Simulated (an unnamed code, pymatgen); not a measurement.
# Indexing a powder pattern

Radiation: neutrons of λ = 1.5402 Å. One phase. It contains Bi, Hf and Mn. Its calculated density is 11.75 g/cm³.

Simulated with pymatgen: kinematic powder neutron diffraction, constant wavelength, bound coherent scattering lengths of natural elements, Lorentz factor 1/(sin² θ cos θ), nuclear scattering alone; no thermal factor. Listed are lines of intensity 1 or more between 0° and 50°.

| 2θ (°) | I |
| --- | --- |
| 10.090 | 24.9 |
| 20.259 | 11.6 |
| 21.678 | 25.2 |
| 23.963 | 44.1 |
| 29.841 | 67.8 |
| 30.593 | 18.4 |
| 30.847 | 65.2 |
| 32.534 | 48.5 |
| 37.186 | 51.3 |
| 37.808 | 100.0 |
| 44.000 | 10.8 |
| 44.186 | 61.6 |
| 45.443 | 5.6 |
| 47.015 | 12.7 |
| 49.064 | 9.0 |
| 49.733 | 10.9 |

Q: What are the crystal system, the lattice parameters and the possible space groups?

A cell with tetragonal axes accounts for every line: 1/d² = (h² + k²)/a² + l²/c². Least squares over the listed lines gives 1/a² = 0.059632 and 1/c² = 0.013040 Å⁻².

```
2θ (°)  1/d² obs  hkl  1/d² calc
10.090   0.01304  001    0.01304
20.259   0.05216  002    0.05216
21.678   0.05963  100    0.05963
23.963   0.07267  101    0.07267
29.841   0.11179  102    0.11179
30.593   0.11736  003    0.11736
30.847   0.11926  110    0.11926
32.534   0.13230  111    0.13230
37.186   0.17142  112    0.17142
37.808   0.17699  103    0.17699
44.000   0.23662  113    0.23662
44.186   0.23853  200    0.23853
45.443   0.25156  201    0.25157
47.015   0.26827  104    0.26826
49.064   0.29069  202    0.29068
49.733   0.29816  210    0.29816
```

Cell: a = 4.0951 Å, c = 8.7573 Å; volume 146.9 Å³.

In the true structure no condition holds for general hkl: the lattice is primitive. The space group sets no further condition on zones or rows. Absences alone leave P4, P-4, P4/m, P422, P4mm, P-42m, P-4m2 and P4/mmm; intensities must choose among them.

The cell's mass is ρV/1.6605 = 1039 u, which 1 × Hf2MnBi3 (1038.86 u each) matches.

Structure used (Hf2MnBi3, P-4m2 (no. 115)):

```csv
site,atom,x,y,z
1a,Bi,0,0,0
2g,Bi,0,1/2,0.6276
2g,Hf,0,1/2,0.2610
1b,Mn,1/2,1/2,0
```

The structure is made up (other elements in a known structure type) and was relaxed with DFT (PBE) in that symmetry; it need not be stable.

Wall times of the underlying runs (Hf2MnBi3), all on 4 threads of Arm Neoverse V2, shared host:

| program | run | level | atoms | k-mesh | cutoff | wall time |
| --- | --- | --- | --- | --- | --- | --- |
| pymatgen | neutron powder pattern | – | – | – | – | 1.2 s |
| unnamed code | cell relaxation | PBE, spin-polarised | 6 | 7×7×3 | 420 eV | 67 s |

[Logs are printed without paths, hosts, clocks, repeated set-up lines and the standing remarks that a program may print on its own settings, such as how far it seeks lower states.]

[A formula made up here can match a known compound.]
